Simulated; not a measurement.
# Slab bands of Au(111)-(√3×√3)R30°-Pb surface alloy

Wanted: the bands of Au(111)-(√3×√3)R30°-Pb surface alloy, and its levels against the vacuum.

Method: plane-wave DFT, LDA, built-in PAW, in the first sound run; inputs show where later runs differ.

Most raw output is cut from this account.

## 1. Set-up

The cell holds 15 atoms: 14 Au and 1 Pb. Cell: a = 4.997 Å, b = 4.997 Å, c = 28.022 Å, α = 90.0°, β = 90.0°, γ = 60.0°. Vacuum lies along c.

## 2. Relaxing the slab

The structure is relaxed first, because levels and dipoles at a surface follow the positions of the outer atoms.

input.yaml reads:

```yaml
crystal:
  lattice:
    - [4.9969590753, 0.0, 0.0]
    - [2.4984795376, 4.3274935009, 0.0]
    - [0.0, 0.0, 28.0223563932]
  atoms:
    - { symbol: Au, position: [0.0, 0.33333333, 0.3211721339] }
    - { symbol: Au, position: [0.33333333, 0.66666667, 0.3211721339] }
    - { symbol: Au, position: [0.66666667, 0.0, 0.3211721339] }
    - { symbol: Au, position: [0.0, 0.0, 0.4052331981] }
    - { symbol: Au, position: [0.33333333, 0.33333333, 0.4052331981] }
    - { symbol: Au, position: [0.66666667, 0.66666667, 0.4052331981] }
    - { symbol: Au, position: [0.0, 0.66666667, 0.4892942622] }
    - { symbol: Au, position: [0.33333333, 0.0, 0.4892942622] }
    - { symbol: Au, position: [0.66666667, 0.33333333, 0.4892942622] }
    - { symbol: Au, position: [0.0, 0.33333333, 0.5733553263] }
    - { symbol: Au, position: [0.33333333, 0.66666667, 0.5733553263] }
    - { symbol: Au, position: [0.66666667, 0.0, 0.5733553263] }
    - { symbol: Au, position: [0.0, 0.0, 0.6574163905] }
    - { symbol: Au, position: [0.33333333, 0.33333333, 0.6574163905] }
    - { symbol: Pb, position: [0.66666667, 0.66666667, 0.6788278661] }
kpoints:
  mp_grid: { grid: [12, 12, 1] }
hamiltonian:
  xc: lda
scf:
  occupations: { method: fermi_dirac, width: 0.1 }
  convergence: { dr2_threshold: 1.0e-08 }
efield:
  axis: 3
  dipole_correction: true
  ramp_position: 0.97
  ramp_width: 0.06
relax:
  f_tol: 0.01
  max_steps: 60
  constraints: [{ sites: [0, 1, 2, 3, 4, 5] }]
output:
  write_potential: true
  write_density: true
  volumetric_format: npy
```

Command:

```sh
$ dft run input.yaml --threads 4 --pin off --max-ram 12288MiB --backend cpu --events-out ev --progress --plain --runs-dir out
```

Wall time 2.4 min (4 threads of Intel Xeon Platinum 8488C (Sapphire Rapids), shared host); peak memory 2.8 GiB; 9.6 min of CPU time.

Step by step:

| step | energy less that of the first step (eV) | largest force component (eV/Å) |
| --- | --- | --- |
| 1 | 0.0000 | 0.2201 |
| 2 | -0.0545 | 0.0777 |
| 3 | -0.0579 | 0.0139 |
| 4 | -0.0581 | 0.0068 |

Forces are held to the 6 operations that the run works with; a distortion that breaks them can't arise in this run.

The atoms that moved most (Å):

| atom | dx | dy | dz | length |
| --- | --- | --- | --- | --- |
| Au14 | 0.000 | 0.000 | -0.168 | 0.168 |
| Au13 | 0.000 | 0.000 | -0.168 | 0.168 |
| Pb15 | 0.000 | 0.000 | -0.121 | 0.121 |
| Au11 | 0.030 | 0.000 | -0.096 | 0.100 |
| Au12 | -0.015 | -0.026 | -0.096 | 0.100 |
| Au10 | -0.015 | 0.026 | -0.096 | 0.100 |
| Au7 | 0.006 | 0.000 | -0.054 | 0.054 |
| Au9 | -0.003 | -0.006 | -0.054 | 0.054 |

Final coordinates:

```cif
data_structure
_symmetry_space_group_name_H-M 'P 1'
_symmetry_Int_Tables_number 1
_cell_length_a 4.9970
_cell_length_b 4.9970
_cell_length_c 28.0224
_cell_angle_alpha 90.000
_cell_angle_beta 90.000
_cell_angle_gamma 60.000
_cell_volume 605.96
loop_
_atom_site_label
_atom_site_type_symbol
_atom_site_fract_x
_atom_site_fract_y
_atom_site_fract_z
_atom_site_occupancy
Au1 Au 0.00000 0.33333 0.32117 1
Au2 Au 0.33333 0.66667 0.32117 1
Au3 Au 0.66667 0.00000 0.32117 1
Au4 Au 0.00000 0.00000 0.40523 1
Au5 Au 0.33333 0.33333 0.40523 1
Au6 Au 0.66667 0.66667 0.40523 1
Au7 Au 0.00129 0.66667 0.48738 1
Au8 Au 0.33205 0.00129 0.48738 1
Au9 Au 0.66667 0.33205 0.48738 1
Au10 Au 0.99406 0.33928 0.56993 1
Au11 Au 0.33928 0.66667 0.56993 1
Au12 Au 0.66667 0.99406 0.56993 1
Au13 Au 0.00000 0.00000 0.65143 1
Au14 Au 0.33333 0.33333 0.65143 1
Pb15 Pb 0.66667 0.66667 0.67450 1
```

This step gave:

| Quantity | Value |
| --- | --- |
| energy at zero smearing | -191709.2474 eV |
| work function, upper face | 4.345 eV |
| work function, lower face | 5.567 eV |
| dipole along the normal | 0.1461 e·Å |
| step between the vacuum levels | -1.222 eV |

The relaxation took 4 steps and lowered the energy by 0.058 eV; the largest force on the free atoms ends at 0.0068 eV/Å.

The work function of the upper face is 4.35 eV.

## 3. Bands and layer weights

Projections on the atoms tell how each level spreads over the atomic layers. In a slab this thin or layered, weight on the outer layers doesn't make a level a surface state.

input.yaml reads:

```yaml
crystal:
  lattice:
    - [4.9969590753, 0.0, 0.0]
    - [2.4984795376, 4.3274935009, 0.0]
    - [0.0, 0.0, 28.0223563932]
  atoms:
    - { symbol: Au, position: [1.7e-09, 0.3333333317, 0.3211721339] }
    - { symbol: Au, position: [0.3333333317, 0.6666666667, 0.3211721339] }
    - { symbol: Au, position: [0.6666666667, 1.7e-09, 0.3211721339] }
    - { symbol: Au, position: [0.0, 0.0, 0.4052331981] }
    - { symbol: Au, position: [0.3333333333, 0.3333333333, 0.4052331981] }
    - { symbol: Au, position: [0.6666666667, 0.6666666667, 0.4052331981] }
    - { symbol: Au, position: [0.0012850926, 0.6666666667, 0.4873777377] }
    - { symbol: Au, position: [0.3320482407, 0.0012850926, 0.4873777377] }
    - { symbol: Au, position: [0.6666666667, 0.3320482407, 0.4873777377] }
    - { symbol: Au, position: [-0.0059429967, 0.33927633, 0.5699342025] }
    - { symbol: Au, position: [0.33927633, 0.6666666667, 0.5699342025] }
    - { symbol: Au, position: [0.6666666667, -0.0059429967, 0.5699342025] }
    - { symbol: Au, position: [0.0, 0.0, 0.6514266166] }
    - { symbol: Au, position: [0.3333333333, 0.3333333333, 0.6514266166] }
    - { symbol: Pb, position: [0.6666666667, 0.6666666667, 0.6745033515] }
kpoints:
  mp_grid: { grid: [12, 12, 1] }
  band_path:
    path: [[0, 0, 0], [0.5, 0, 0], [0.66666667, 0.33333333, 0], [0, 0, 0]]
    npoints: 24
hamiltonian:
  xc: lda
scf:
  occupations: { method: fermi_dirac, width: 0.05 }
  convergence: { dr2_threshold: 1.0e-09 }
efield:
  axis: 3
  dipole_correction: true
  ramp_position: 0.97
  ramp_width: 0.06
output:
  fatbands: true
  dos: { projected: true, e_range: [-8, 5] }
  write_potential: true
  write_density: true
  volumetric_format: npy
  elf: true
```

Wall time 4.1 min (4 threads); peak memory 5.3 GiB; 16 min of CPU time.

This step gave:

| Quantity | Value |
| --- | --- |
| energy at zero smearing | -191709.2437 eV |
| work function, upper face | 4.341 eV |
| work function, lower face | 5.560 eV |
| dipole along the normal | 0.1457 e·Å |
| step between the vacuum levels | -1.219 eV |

The density of states has structure finer than the step of the table below, so its rows give means over 0.5 eV, whole bins alone (the curve runs from -8 to 2 eV). Peaks (eV: height): -5.13: 41.5, -4.58: 42.8, -4.38: 48.5, -4.22: 59.0, -3.99: 48.5, -2.01: 42.4, -1.71: 42.3.

Density of states against energy, zero at the Fermi level; means over each step:

energy (eV), density of states (states/eV a cell) and a bar from the least value:
```
     -7.5        4.2 
     -7.0       10.5 ######
     -6.5       19.3 ###############
     -6.0       21.3 #################
     -5.5       21.1 ################
     -5.0       26.7 ######################
     -4.5       35.1 ##############################
     -4.0       31.4 ##########################
     -3.5       25.9 #####################
     -3.0       27.4 ######################
     -2.5       27.6 #######################
     -2.0       29.6 #########################
     -1.5       10.1 ######
     -1.0        4.4 
     -0.5        5.1 #
      0.0        4.7 #
      0.5        4.6 
      1.0        4.4 
      1.5        5.4 #
```

Projected DOS per atom over height of the atomic layer and energy from the Fermi level. Layers: Au3 Au3 Au3 Au3 Au2 Pb from below.

Values in states/eV, 22 rows by 6 columns, each cell a mean:
```
0.17 0.17 0.15 0.19 0.15 0.64
0.20 0.24 0.20 0.21 0.17 0.58
0.22 0.19 0.18 0.19 0.16 0.58
0.25 0.25 0.22 0.22 0.18 0.67
0.26 0.23 0.22 0.24 0.21 0.70
0.30 0.26 0.26 0.28 0.30 0.71
0.27 0.24 0.25 0.26 0.22 0.50
0.60 0.33 0.35 0.42 0.40 0.53
2.27 2.49 2.23 1.60 0.66 0.34
2.43 1.96 1.73 1.93 1.85 0.35
2.79 1.61 1.46 2.02 2.40 0.39
2.34 1.44 1.93 1.91 2.35 0.44
2.44 1.51 1.43 1.71 2.16 0.49
2.85 1.97 1.96 1.77 2.75 0.42
1.94 2.57 2.58 2.45 2.64 0.33
1.52 1.75 2.14 1.84 2.76 0.43
1.09 1.52 1.32 1.79 1.96 0.31
1.44 1.94 1.26 1.75 1.17 0.27
0.71 1.80 1.94 1.65 0.74 0.31
0.42 1.16 1.49 1.11 0.34 0.17
0.19 0.48 0.65 0.55 0.15 0.13
0.09 0.22 0.22 0.23 0.05 0.10
```
Columns: height of the atomic layer (Å) from 9 to 18.9 (not evenly spaced); rows upwards: energy from the Fermi level (eV) from -7.96 to 1.95.

The electronic bands at the labelled points (eV, zero at the Fermi level):

| point | band 137 | band 138 | band 139 | band 140 | band 141 | band 142 | band 143 | band 144 |
| --- | --- | --- | --- | --- | --- | --- | --- | --- |
| Γ | -0.52 | 0.06 | 2.23 | 2.23 | 2.52 | 2.52 | 2.52 | 2.72 |
| halfway | -0.68 | -0.12 | 0.38 | 0.48 | 0.76 | 1.05 | 1.40 | 1.68 |
| M | -1.44 | -1.01 | -0.94 | -0.63 | -0.02 | 0.26 | 0.74 | 1.01 |
| halfway | -1.77 | -1.63 | -1.34 | -0.94 | -0.67 | -0.56 | 0.53 | 0.92 |
| K | -1.88 | -1.80 | -1.78 | -1.78 | -0.70 | -0.23 | -0.23 | 0.94 |
| halfway | -0.86 | -0.42 | -0.15 | -0.10 | 0.46 | 0.68 | 1.16 | 1.71 |
| Γ | -0.52 | 0.06 | 2.23 | 2.23 | 2.52 | 2.52 | 2.52 | 2.72 |

ELF in the ca plane at fractional y = 0.667, with atoms of Au and Pb within 0.2 Å of it. It is the smooth field of the valence electrons, not physical close to the nuclei.

Ten even steps from '0' (0.00) to '9' (0.73), each cell a mean:
```
22222357887432222211223333321000000000000000
34443235665322232211234555542100000000000000
56765333443222233222343345554200000000000000
68986322222112222222441015665210000000000000
68986322222112233222440015665210000000000000
57775322222223343322343245654200000000000000
34543222222235666432234555542100000000000000
22322112222246887532223344321000000000000000
22221112222247898632223322110000000000000000
22222122332236787532233222100000000000000000
22222234554334555322233222100000000000000000
22222247876422333222233222100000000000000000
12222357997432222111223322100000000000000000
```
Columns run along c (16.0 Å, from fractional 0.38 to 0.95 of the cell), rows up along a (5.0 Å). Atoms in or near the plane, at fractional coordinates: Au at (0.41, 0.67), Au at (0.49, 0.00), Au at (0.57, 0.34), Pb at (0.67, 0.67).

Valence density in the ca plane at fractional y = 0.667, with atoms of Au and Pb within 0.2 Å of it. It is the smooth field of the valence electrons, not physical close to the nuclei.

Values in e/Å³, 7 rows by 16 columns, each cell a mean:
```
 0  0  2  6  0  0  0  0  0  0  0  0  0  0  0  0
 4  3  0  1  0  0  0  1  4  1  0  0  0  0  0  0
 7  5  0  0  0  0  0  1  6  1  0  0  0  0  0  0
 1  1  0  0  0  4  1  0  1  0  0  0  0  0  0  0
 0  0  0  0  1 10  2  0  0  0  0  0  0  0  0  0
 0  0  1  1  1  3  1  0  0  0  0  0  0  0  0  0
 0  0  3  8  1  0  0  0  0  0  0  0  0  0  0  0
```
Columns run along c (16.0 Å, from fractional 0.38 to 0.95 of the cell), rows up along a (5.0 Å). Atoms in or near the plane, at fractional coordinates: Au at (0.41, 0.67), Au at (0.49, 0.00), Au at (0.57, 0.34), Pb at (0.67, 0.67).

Electrostatic potential energy in the ca plane at fractional y = 0.667, with atoms of Au and Pb within 0.2 Å of it. With pseudopotentials it is smooth inside the atoms' cores, unlike the true potential.

Ten even steps from '0' (-44 eV) to '9' (11 eV), each cell a mean:
```
99999850001699999999998899999999999999999999
87678974225899999999986568999999999999999999
62125898778999999999841125899999999999999999
30002799999999999998612322799999999999999999
20002799999999999998612422799999999999999999
51015899999998878999731114899999999999999999
86568999999986324799875457999999999999999999
99899999999972000489998889999999999999999999
99999999999971000389999999999999999999999999
99999999889973001589999999999999999999999999
99999986457887545899999999999999999999999999
99999962002799889999999999999999999999999999
99999840000689999999999999999999999999999999
```
Columns run along c (16.0 Å, from fractional 0.38 to 0.95 of the cell; values clipped at the 3rd and 97th percentile), rows up along a (5.0 Å). Atoms in or near the plane, at fractional coordinates: Au at (0.41, 0.67), Au at (0.49, 0.00), Au at (0.57, 0.34), Pb at (0.67, 0.67).

The work function of the upper face is 4.34 eV.

## 4. With spin-orbit coupling

This step: plane-wave DFT, PBE, fully relativistic PAW with spin-orbit coupling.

Heavy atoms split their bands by spin-orbit coupling, so the bands are run again with fully relativistic files.

input.yaml: that of step 3 with these lines changed.

```diff
@@ -21,12 +21,11 @@
     - { symbol: Pb, position: [0.6666666667, 0.6666666667, 0.6745033515] }
-kpoints:
-  mp_grid: { grid: [12, 12, 1] }
-  band_path:
-    path: [[0, 0, 0], [0.5, 0, 0], [0.66666667, 0.33333333, 0], [0, 0, 0]]
-    npoints: 24
 hamiltonian:
-  xc: lda
+  xc: pbe
+  pseudopotentials: { kind: paw_fr }
+magnetization:
+  noncollinear: true
+  spin_orbit: true
 scf:
   occupations: { method: fermi_dirac, width: 0.05 }
-  convergence: { dr2_threshold: 1.0e-09 }
+  convergence: { dr2_threshold: 1.0e-08 }
 efield:
@@ -38,3 +37,2 @@
   fatbands: true
-  dos: { projected: true, e_range: [-8, 5] }
   write_potential: true
@@ -42,2 +40,6 @@
   volumetric_format: npy
-  elf: true
+kpoints:
+  mp_grid: { grid: [12, 12, 1] }
+  band_path:
+    path: [[0, 0, 0], [0.5, 0, 0], [0.66666667, 0.33333333, 0], [0, 0, 0]]
+    npoints: 14
```

Elapsed: 25 min, on 4 threads; peak memory 11 GiB; 1.7 h of CPU time.

This step gave:

```yaml
energy_at_zero_smearing: -196558.4389 eV
work_function_upper_face: 4.055 eV
work_function_lower_face: 5.178 eV
dipole_along_the_normal: 0.1342 e·Å
step_between_the_vacuum_levels: -1.123 eV
```

Electronic bands along the path, in eV, zero at the Fermi level:

| point | band 278 | band 279 | band 280 | band 281 | band 282 | band 283 | band 284 | band 285 |
| --- | --- | --- | --- | --- | --- | --- | --- | --- |
| Γ | 1.92 | 2.25 | 2.25 | 2.34 | 2.34 | 2.56 | 2.56 | 2.59 |
| halfway | 0.34 | 0.46 | 0.47 | 0.70 | 0.77 | 0.99 | 1.08 | 1.35 |
| M | -0.88 | -0.58 | -0.58 | -0.08 | -0.08 | 0.27 | 0.27 | 0.70 |
| halfway | -1.22 | -0.87 | -0.85 | -0.67 | -0.62 | -0.53 | -0.49 | 0.51 |
| K | -1.58 | -1.58 | -1.53 | -0.66 | -0.66 | -0.27 | -0.21 | -0.21 |
| halfway | -0.11 | -0.09 | -0.06 | 0.42 | 0.47 | 0.65 | 0.66 | 1.01 |
| Γ | 1.92 | 2.25 | 2.25 | 2.34 | 2.34 | 2.56 | 2.56 | 2.59 |

The work function of the upper face is 4.05 eV.

## 5. Close to the zone centre

A Rashba splitting shows at small k, so a short path out of the zone centre is sampled finely.

input.yaml: that of step 4 with these lines changed.

```diff
@@ -42,4 +42,2 @@
   mp_grid: { grid: [12, 12, 1] }
-  band_path:
-    path: [[0, 0, 0], [0.5, 0, 0], [0.66666667, 0.33333333, 0], [0, 0, 0]]
-    npoints: 14
+  band_path: { path: [[0, 0, 0], [0.2066, 0, 0]], npoints: 30 }
```

Run time: 20 min. Hardware: 4 threads; peak memory 11 GiB.

The electronic bands at the labelled points (eV, zero at the Fermi level):

| point | band 271 | band 272 | band 273 | band 274 | band 275 | band 276 | band 277 | band 278 |
| --- | --- | --- | --- | --- | --- | --- | --- | --- |
| Γ | -1.65 | -1.65 | -0.54 | -0.54 | 0.09 | 0.09 | 1.92 | 1.92 |
| halfway | -1.63 | -1.60 | -0.35 | -0.23 | 0.06 | 0.18 | 1.13 | 1.27 |
| end | -1.23 | -1.19 | -0.56 | -0.53 | 0.32 | 0.35 | 0.43 | 0.52 |

The levels on this short path go into the next step.

## 6. Spin splitting

This step: plane-wave DFT, PBE, fully relativistic PAW with spin-orbit coupling; spin splitting near the zone centre.

Levels that meet at the zone centre are followed outwards; a split that grows in proportion to k gives the Rashba parameter as ΔE/2k.

This step gave:

| Quantity | Value |
| --- | --- |
| largest split over 2k that stays linear in k | 0.8618 eV Å |

Groups of levels that meet at the zone centre and whose split, tested at two k, grows in proportion to k or stays under 1 meV; groups that fail this test are left out. Spin splitting, by row:

| level at the first point (eV from the Fermi level) | states | split at k = 0.030 1/A (eV) | split over 2k (eV Å) |
| --- | --- | --- | --- |
| -2.397 | 2 | 0.0122 | 0.2034 |
| -0.5356 | 2 | 0.0431 | 0.7184 |
| 0.0904 | 2 | 0.0189 | 0.315 |
| 1.915 | 2 | 0.042 | 0.7001 |
| 2.252 | 2 | 0.0517 | 0.8618 |

## 7. Varying the input: scf.mixing.preconditioner = "local_kerker"

This step: plane-wave DFT, LDA, built-in PAW.

A run with a changed input: it repeats the earlier run with scf.mixing.preconditioner to local_kerker; its output block differs too.

input.yaml: that of step 5 with these lines changed.

```diff
@@ -21,11 +21,13 @@
     - { symbol: Pb, position: [0.6666666667, 0.6666666667, 0.6745033515] }
+kpoints:
+  mp_grid: { grid: [12, 12, 1] }
+  band_path:
+    path: [[0, 0, 0], [0.5, 0, 0], [0.66666667, 0.33333333, 0], [0, 0, 0]]
+    npoints: 24
 hamiltonian:
-  xc: pbe
-  pseudopotentials: { kind: paw_fr }
-magnetization:
-  noncollinear: true
-  spin_orbit: true
+  xc: lda
 scf:
   occupations: { method: fermi_dirac, width: 0.05 }
-  convergence: { dr2_threshold: 1.0e-08 }
+  convergence: { dr2_threshold: 1.0e-09 }
+  mixing: { preconditioner: local_kerker }
 efield:
@@ -37,2 +39,3 @@
   fatbands: true
+  dos: { projected: true, e_range: [-8, 5] }
   write_potential: true
@@ -40,4 +43 @@
   volumetric_format: npy
-kpoints:
-  mp_grid: { grid: [12, 12, 1] }
-  band_path: { path: [[0, 0, 0], [0.2066, 0, 0]], npoints: 30 }
```

The job ended after 4.1 min (4 threads; peak memory 5.4 GiB).

Numbers from this step:

```yaml
energy_at_zero_smearing: -191709.2437 eV
work_function_upper_face: 4.341 eV
work_function_lower_face: 5.561 eV
dipole_along_the_normal: 0.1457 e·Å
step_between_the_vacuum_levels: -1.220 eV
```

The density of states has structure finer than the step of the table below, so its rows give means over 0.5 eV, whole bins alone (the curve runs from -8 to 2 eV). Peaks (eV: height): -5.13: 41.5, -4.58: 42.8, -4.38: 48.5, -4.22: 59.0, -3.99: 48.5, -2.01: 42.4, -1.71: 42.3.

Table of density of states by energy, zero at the Fermi level; means over each step:

energy (eV), density of states (states/eV a cell) and a bar from the least value:
```
     -7.5        4.2 
     -7.0       10.5 ######
     -6.5       19.3 ###############
     -6.0       21.3 #################
     -5.5       21.1 ################
     -5.0       26.7 ######################
     -4.5       35.1 ##############################
     -4.0       31.4 ##########################
     -3.5       25.9 #####################
     -3.0       27.4 ######################
     -2.5       27.6 #######################
     -2.0       29.6 #########################
     -1.5       10.1 ######
     -1.0        4.4 
     -0.5        5.1 #
      0.0        4.7 #
      0.5        4.6 
      1.0        4.4 
      1.5        5.4 #
```

Projected DOS per atom over height of the atomic layer and energy from the Fermi level. Layers: Au3 Au3 Au3 Au3 Au2 Pb from below.

Ten even steps from '_' (0.05 states/eV) to '@' (2.85 states/eV), each cell a mean:
```
__________::
__________..
__________..
__________::
__________::
__________::
__________..
............
##%%##++::..
%%********..
@@++++##%%..
%%==****%%..
%%++==++##..
@@******@@..
**%%@@%%@@__
++**##**@@..
--++==****__
==**==**--__
::****++::__
..--++--..__
__..::..____
____________
```
Columns: height of the atomic layer (Å) from 9 to 18.9 (not evenly spaced); rows upwards: energy from the Fermi level (eV) from -7.96 to 1.95.

Electronic bands along the path, in eV, zero at the Fermi level:

(Unchanged from step 3.)

| quantity | this run | earlier run | difference |
| --- | --- | --- | --- |
| work function, upper face (eV) | 4.341 | 4.341 | -2.3e-4 |
| work function, lower face (eV) | 5.561 | 5.560 | 2.8e-4 |
| dipole along the normal (e·Å) | 0.1457 | 0.1457 | 6.1e-5 |

Nothing in the table moves by 0.01 in its unit (for the dipole 0.5 % and 5e-5 e·Å). The run took 15 SCF cycles against 10.

## 8. Summary of results

| Property | Result |
| --- | --- |
| work function, upper face | 4.34 eV |
| work function, lower face | 5.56 eV |
| largest split over 2k that stays linear in k | 0.862 eV Å |

No level at the symmetry points, from 3 eV under the Fermi level to 2.0 eV over it, passes the bound for weight on the outer layers. The strongest linear splitting near the zone centre, 0.86 eV·Å, belongs to the levels at 2.25 eV. The in-plane lattice is held at a typed value, so part of the relaxation answers the strain against the functional's own lattice constant. Image-potential states are missing at this level, since the potential falls off too fast in the vacuum.

[Logs are printed without paths, hosts, clocks, repeated set-up lines and the standing remarks that a program may print on its own settings, such as how far it seeks lower states.]

[Hosts, paths, dates, database ids (printed as entryN), source tags and the programs' standing remarks are cut or masked in the printed files.]

[Maps of the electrostatic potential energy from the program leave out the sawtooth potential of an applied field or a dipole correction, so their vacuum need not be flat; planar profiles and work functions include it.]

[The density of states shown here was stored with 400 of the rows of the run's finer table, so its peaks can read low, often by over a quarter, or be missed, and its means over a window can be off by a tenth or more.]
